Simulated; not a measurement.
# How CsPt (hypothetical, P-6m2) expands on warming, part 4 of 4

How much does CsPt (hypothetical) expand with temperature? The crystal structure is hypothetical: it was made by swapping elements on a known structure type.

DFT PBE, scalar-relativistic, plane waves, PAW.

So far. Step 2 (A first coarse run): The start is under -4.1 GPa at this level and looks like a metal on this mesh. Step 5 (Tight relaxation): The residual pressure is -1.0e-5 GPa, small enough for phonons. The relaxed cell has a = 3.436, c = 5.580 Å (conventional setting).

**9. Phonons of the refused cell**

The study refused this cell, so its phonons are run alone to see which modes are imaginary.

File input.yaml:

```yaml
crystal:
  lattice:
    - [3.4360602289, 0.0, 0.0]
    - [-1.7180301145, 2.9757154472, 0.0]
    - [0.0, 0.0, 5.5795682582]
  atoms:
    - { symbol: Cs, position: [0.0, 0.0, 0.5] }
    - { symbol: Pt, position: [0.6666666667, 0.3333333333, 0.0] }
kpoints:
  mp_grid: { grid: [15, 15, 8] }
hamiltonian:
  xc: pbe
scf:
  occupations: { method: methfessel_paxton, width: 0.15 }
output:
  eigenvalues: true
phonons:
  method: dfpt
  qmesh: [3, 3, 2]
  temperatures: { t_max: 1000, t_step: 50 }
  qpath:
    path:
      - [[0.0, 0.0, 0.0], [0.5, 0.0, 0.0], [0.33333333, 0.33333333, 0.0], [0.0, 0.0, 0.0], [0.0, 0.0, 0.5], [0.5, 0.0, 0.5], [0.33333333, 0.33333333, 0.5], [0.0, 0.0, 0.5]]
      - [[0.5, 0.0, 0.5], [0.5, 0.0, 0.0]]
      - [[0.33333333, 0.33333333, 0.5], [0.33333333, 0.33333333, 0.0]]
    npoints: 10
```

On the command line:

```
$ dft run input.yaml --threads 4 --pin off --max-ram 8192MiB --backend cpu --events-out ev --progress --plain --runs-dir out
```

Numbers of over 12 decimals in the logs are rounded to 6 here.

The program printed:

```text
[...]
Crystal: 2 atoms, lattice volume = 57.050 Å³
Basis set: ecut = 420 eV, 1099 PW (Γ), exchange–correlation on 48×48×80 points (8 copies of the dense FFT grid, shifted against one another)
Bands: 18, of which v1, the nominal top of the filled ones, is band 14 counted from 1 (13 counted from 0)
Symmetry: 12 space group operations
k-points: 135 of 1800 (time reversal used)
[...]
SCF iter   1: F=—  HF=-18192.414787 eV  |F-HF|=—  |Δ(HF+E_count)|=         —  Δρ=1.87e-3  dr2=1.88e-3  ethr=1.77e-3  ⟨swp⟩=5.5  Hψ=12332  notcnv=0
[...]
SCF iter  11: F=-18192.415570 eV  HF=-18192.415570 eV  |F-HF|=3.64e-12  |Δ(HF+E_count)|=  3.64e-12  S|Δr|=    0.00e0  Δρ=4.21e-8  dr2=1.40e-12  ethr=1.00e-12  ⟨swp⟩=5.9  Hψ=10412  notcnv=0
SCF 1 converged in 11 iterations: F = -18192.415570 eV  dr2 = 1.40e-12
[...]
phonons: the bands overlap, so this run is a metal and interpolates without the dipole-dipole term. If the crystal is really an insulator or semiconductor, its LO-TO splitting is missing
NSCF: frozen V_eff on 135 k-points
WARN: eigensolver did not converge (k=25): 1 band(s) unlocked after 20 sweeps at ethr=1.12e-12 eV (storage-precision floor; scheduled 1.00e-12 eV) (lowest unlocked band 17, counted from 0; max residual 1.09e-1 eV among the unlocked bands, 1.09e-1 eV over every band; other slots of this pass that fall short are told together in one closing line; warning suppressed until the next SCF loop or pass starts)
WARN: eigensolver did not converge in 6 slots of this pass, the one above among them; of largest residual over every band (k=25): 1 band(s) unlocked (lowest unlocked band 17, counted from 0; max residual 1.09e-1 eV among the unlocked bands, 1.09e-1 eV over every band); of lowest unlocked band (k=25): band 17
[...]
DFPT response loops at q = (0, 0, 0) (fractional): preconditioner auto → Kerker (q_TF=auto, 2.408 Å⁻¹) (partly filled bands, converged f_vac=0.000); β = 1.00, the filter's whole step (`scf.mixing.beta` (0.50) is not read by the response loops under this deck's `scf.mixing.preconditioner`; to damp them name `kerker` or `kerker_dos`, under which they read `scf.mixing.beta`, and type it under 1.00, their step now; both keys bind the ground state too); Broyden in place of MSR1
[...]
SCF converged after 11 iterations
[...]
Free energy (F): -18192.415570 eV
[...]
Internal energy: -18192.413038 eV  (E = F + TS)
E sigma→0 (E₀):  -18192.414937 eV
Entropy (-TS):   -0.002532 eV (-1.266 meV/atom)
Fermi energy:    11.307616 eV
[...]
--- Band table (eV; the first three rows and the last of 135) ---
  k-point 0: bands = [... 10 lower, 9.9491, 9.9491, 10.5007, 10.5007, 13.8993, 16.0856, 16.3668, 16.3668]
  k-point 1: bands = [... 10 lower, 9.9426, 9.9426, 10.5038, 10.5038, 13.8343, 15.6968, 16.4027, 16.4027]
  k-point 2: bands = [... 10 lower, 9.9279, 9.9279, 10.5100, 10.5100, 13.5663, 14.8893, 16.4960, 16.4960]
  k-point 134: bands = [... 10 lower, 9.7666, 9.8914, 10.1151, 12.3951, 13.5464, 16.3664, 16.9512, 17.1372]
--- Phonons (Γ-DFPT): 4 representative perturbations + reference (Σ response iterations 12) ---
  ASR residual: 1.999e-4 → 0.000e0 eV/Å²; symmetrization residual: 6.252e-5 eV/Å²
  ASR residual per site (eV/Å²): 5.80e-5 2.00e-4
  Γ frequencies (cm⁻¹): 0.00 0.00 0.00 29.52 29.52 91.31
--- Phonons (arbitrary-q DFPT): 6 irreducible q on the 3×3×2 mesh ---
  q = [0.0000, 0.0000, 0.0000] (star 1, of the zone-centre solve; hermiticity 5.16e-5, symmetrization 4.13e-11): -0.00 0.00 0.00 29.52 29.52 91.31
  q = [0.0000, 0.0000, -0.5000] (star 1, 4 solved perturbations in 910 linear systems a pass and spin channel, the states on 320 of 1800 k-point pairs; hermiticity 1.35e-8, symmetrization 6.76e-9): 18.72 18.72 24.38 24.38 75.82 81.34
  q = [0.0000, 0.3333, 0.0000] (star 6, 6 solved perturbations on 600 of 1800 k-point pairs; hermiticity 8.62e-6, symmetrization 1.86e-7): -66.77 -37.64 20.24 69.35 82.24 130.83
[...]
sum rule: each row above includes the acoustic sum rule's correction from the zone centre's row sums; it moved no ω² by more than (0.53 cm⁻¹)²
  mesh force constants: q→R imaginary residual 1.50e-16; ASR residual 1.999e-4 → 0.000e0 eV/Å²; symmetrization residual 2.665e-15 eV/Å²
  interpolated dispersion: 93 rows × 6 modes
  density of states and harmonic sums: on the 21×21×12 q-mesh, interpolated from the force constants of a 3×3×2 supercell (no non-analytic term)
  largest difference from the sums on the solved wave vectors: F 1.39e-2 eV, S 1.46e-5 and C_V 4.48e-7 eV/K
  zero-point energy: 0.019593 eV/cell   skipped modes (ω ≤ 0): 635, of them read as no rigid motion or as one in doubt: 632 (1.939e0 modes/cell left out, lowest -84.09 cm⁻¹)   left out of the sums: 3.23e-1 of the cell's modes: C_V's classical limit lies that fraction below 3 k_B per atom; for a crystal, a wire or a layer, F and S can be off by more, and a phonons.interpolated_qmesh denser along its periods is the remedy for the sampling
```

Run time: 2.4 min. Hardware: 4 threads of Intel Xeon 6975P-C (Granite Rapids), shared host; peak memory 1.7 GiB.

This step gave:

```
Γ frequencies                : 0, 0, 0, 29.52, 29.52, 91.31 cm⁻¹ (negative: imaginary)
lowest frequency on the path : -84.20 cm⁻¹
point group                  : -6m2
highest frequency            : 150.2 cm⁻¹
```

No LO-TO term. The phonon branches at the labelled points (cm⁻¹):

```tsv
point	branch 1	branch 2	branch 3	branch 4	branch 5	branch 6
Γ	0	0	0	30	30	91
halfway	-53	-29	20	59	85	108
M	-79	-46	16	78	80	150
halfway	-77	-56	14	80	97	144
K	-72	-69	11	79	125	128
halfway	-59	-36	20	72	83	116
Γ	0	0	0	30	30	91
halfway	12	12	28	28	47	90
A	19	19	24	24	76	81
halfway	-57	-26	58	66	75	108
L	-84	-44	44	76	77	150
halfway	-83	-57	43	75	98	144
H	-79	-70	41	76	125	128
halfway	-63	-37	62	67	78	115
A	19	19	24	24	76	81
jump to L	-84	-44	44	76	77	150
halfway	-82	-45	33	78	79	150
M	-79	-46	16	78	80	150
jump to H	-79	-70	41	76	125	128
halfway	-75	-72	31	78	125	128
K	-72	-69	11	79	125	128
```

The phonon branches as a text plot (rows in cm⁻¹):

```
    145 |      *****                     *****           ****
    136 |     *     * ***               *     * ***
    126 |    *       *   *             *       *   *         ****
    116 |           * *   *                   * *
    106 |          *   *              *      *   *
     96 |               *                   *     * *
     87 |******   *      **********                *
     77 |      *********** *      ***************** *************
     67 |  * **           *          ****          **
     57 |                   *    *    ***          ** *
     48 | ***              *        *    ****    **  *
     38 |**                 **  *  ***       ****     ** **  **
     28 |*                   *******                   **  *   *
     18 |  *********   *****   * ***                   **   *
      9 |**         ***     ** **  **                 **        *
     -1 |*                    *      *
    -11 | *                 **                       *
    -21 | ***              **       *                 *
    -30 |  * *                       ***            *
    -40 |   * ***        ***            ****         *   **
    -50 |        **     *                   *     ***      **
    -60 |    *     *   *  *           *      *   *
    -70 |     **    ******             **     ***  *         ****
    -79 |       *****                    **********      ******
         Γ      M    K        Γ   A       L    H       A|L M|H  K
```

Tetrahedra on 21 21 12, mean over bins of 2 cm⁻¹. The phonon density of states by wavenumber; read off at these points:

wavenumber (cm⁻¹), phonon density of states (1/cm⁻¹/cell) and a bar:
```
    -85.0      0.000 
    -79.0      0.061 #############
    -73.0      0.031 #######
    -65.0      0.026 ######
    -59.0      0.027 ######
    -53.0      0.029 ######
    -47.0      0.038 ########
    -45.0      0.047 ##########
    -41.0      0.030 ######
    -33.0      0.019 ####
    -27.0      0.015 ###
    -21.0      0.011 ##
    -15.0      0.008 ##
     -9.0      0.005 #
     -3.0      0.004 #
      5.0      0.003 #
     11.0      0.004 #
     17.0      0.017 ####
     23.0      0.027 ######
     29.0      0.023 #####
     37.0      0.029 ######
     43.0      0.041 #########
     49.0      0.027 ######
     55.0      0.022 #####
     61.0      0.019 ####
     69.0      0.025 #####
     75.0      0.090 ####################
     79.0      0.137 ##############################
     81.0      0.099 ######################
     87.0      0.035 ########
     93.0      0.019 ####
     99.0      0.016 ###
    107.0      0.014 ###
    113.0      0.013 ###
    119.0      0.013 ###
    125.0      0.011 ##
    131.0      0.018 ####
    137.0      0.042 #########
    139.0      0.032 #######
    145.0      0.026 ######
    151.0      0.000
```

No LO-TO term. Modes at Γ, with each element's share of the kinetic energy:

```tsv
mode	frequency (cm⁻¹)	symmetry	Cs %	Pt %
1	0.0	-	41	59
2	0.0	-	41	59
3	0.0	-	41	59
4	29.5	E'	59	41
5	29.5	E'	59	41
6	91.3	A2''	59	41
```

Displacements in mode 5 (29.5 cm⁻¹), the largest set to 1:
```
Cs1  0.00  1.00  0.00
Pt2  0.00 -0.68  0.00
```

Displacements in mode 6 (91.3 cm⁻¹), the largest set to 1:
```
Cs1  0.00  0.00  1.00
Pt2  0.00  0.00 -0.68
```

Lowest modes at the softest wavevector of the mesh; phase exp(i q.(R + tau)). The modes at q = (0.333, 0.333, 0.500) (shares of kinetic energy by element, %) (negative means imaginary):

```tsv
mode	frequency (cm⁻¹)	Cs %	Pt %
1	-79.0	16	84
2	-70.5	0	100
3	41.0	84	16
4	76.5	5	95
5	124.8	100	0
6	128.3	95	5
```

Displacements in mode 1 (-79.0 cm⁻¹), the largest set to 1, in the home cell (x, y, z of the real part, then of the imaginary part):
```
Cs1  0.00  0.00  0.74  0.00  0.00  0.00
Pt2 -0.87 -0.50  0.00  0.50 -0.87  0.00
```

Displacements in mode 4 (76.5 cm⁻¹), the largest set to 1, in the home cell (x, y, z of the real part, then of the imaginary part):
```
Cs1  0.17  0.10  0.00  0.10 -0.17  0.00
Pt2  0.00  0.00 -1.00  0.00  0.00  0.00
```

The modes has structure finer than the step of the table below, so its rows give means over 5 cm⁻¹, whole bins alone (the curve runs from -94 to 164 cm⁻¹). Peaks (cm⁻¹: height): Cs 19.7: 0.0203, 42.4: 0.0299, 66.8: 0.0272, 86.3: 0.0355, 104.1: 0.0185, 112.3: 0.0182, 136.6: 0.0365; Pt -77.7: 0.0515, -45.3: 0.0368, 78.2: 0.0815.

Phonopy on the run's constants, 19x19x11 mesh, Gaussian sigma 2.0 cm⁻¹. The modes by wavenumber; means over each step; values in 1/cm⁻¹/cell:

```tsv
wavenumber (cm⁻¹)	Cs	Pt
-90	1.4e-5	1.5e-4
-85	7.9e-4	0.00890
-80	0.00289	0.0406
-75	0.00205	0.0430
-70	0.00109	0.0270
-65	9.4e-4	0.0250
-60	9.3e-4	0.0258
-55	8.6e-4	0.0269
-50	8.6e-4	0.0320
-45	7.6e-4	0.0363
-40	6.2e-4	0.0292
-35	4.3e-4	0.0205
-30	4.7e-4	0.0173
-25	3.2e-4	0.0122
-20	4.7e-4	0.0119
-15	4.2e-4	0.00815
-10	3.7e-4	0.00470
-5	3.6e-4	0.00328
0	3.8e-4	0.00214
5	5.6e-4	0.00220
10	0.00197	0.00407
15	0.00883	0.00422
20	0.0187	0.00509
25	0.0184	0.00553
30	0.0170	0.00345
35	0.0254	0.00699
40	0.0269	0.00549
45	0.0272	0.00498
50	0.0252	0.00533
55	0.0182	0.00272
60	0.0177	0.00308
65	0.0212	0.00267
70	0.0227	0.00839
75	0.0313	0.0506
80	0.0346	0.0709
85	0.0342	0.0276
90	0.0212	0.00771
95	0.0176	0.00145
100	0.0139	5.3e-4
105	0.0155	4.6e-4
110	0.0113	2.2e-4
115	0.0138	2.2e-4
120	0.0114	1.3e-4
125	0.0122	1.1e-4
130	0.0178	1.7e-4
135	0.0318	2.8e-4
140	0.0308	2.4e-4
145	0.0248	1.7e-4
150	0.0119	6.8e-5
155	7.1e-4	3.2e-6
160	6.0e-7	0
```

The lowest solved frequency is -79.0 cm⁻¹, so the cell is unstable here and gives no valid free energy.

**10. Outcome**

```json
{
  "lowest frequency at the solved wavevectors": "-79.0 cm⁻¹"
}
```

With imaginary harmonic modes at the relaxed cell the quasi-harmonic free energy is undefined, so no expansion is obtained for this phase at this level. The softest solved mode is 79i cm⁻¹ at q = (0.333, 0.333, -0.5), and 4 of 6 solved wavevectors carry a mode beyond 8i cm⁻¹. The q-mesh is coarse, so only a few wavevectors were solved. In a metal soft modes also hang on the k-mesh and the smearing, which were not converged here. The program warned that a few bands missed the eigensolver's threshold in at least one of the runs.

[Logs are printed without paths, hosts, clocks, repeated set-up lines and the standing remarks that a program may print on its own settings, such as how far it seeks lower states.]

[Hosts, paths, dates, database ids (printed as entryN), source tags and the programs' standing remarks are cut or masked in the printed files.]

[A step with changed settings may run another functional than the one named; its input shows which.]
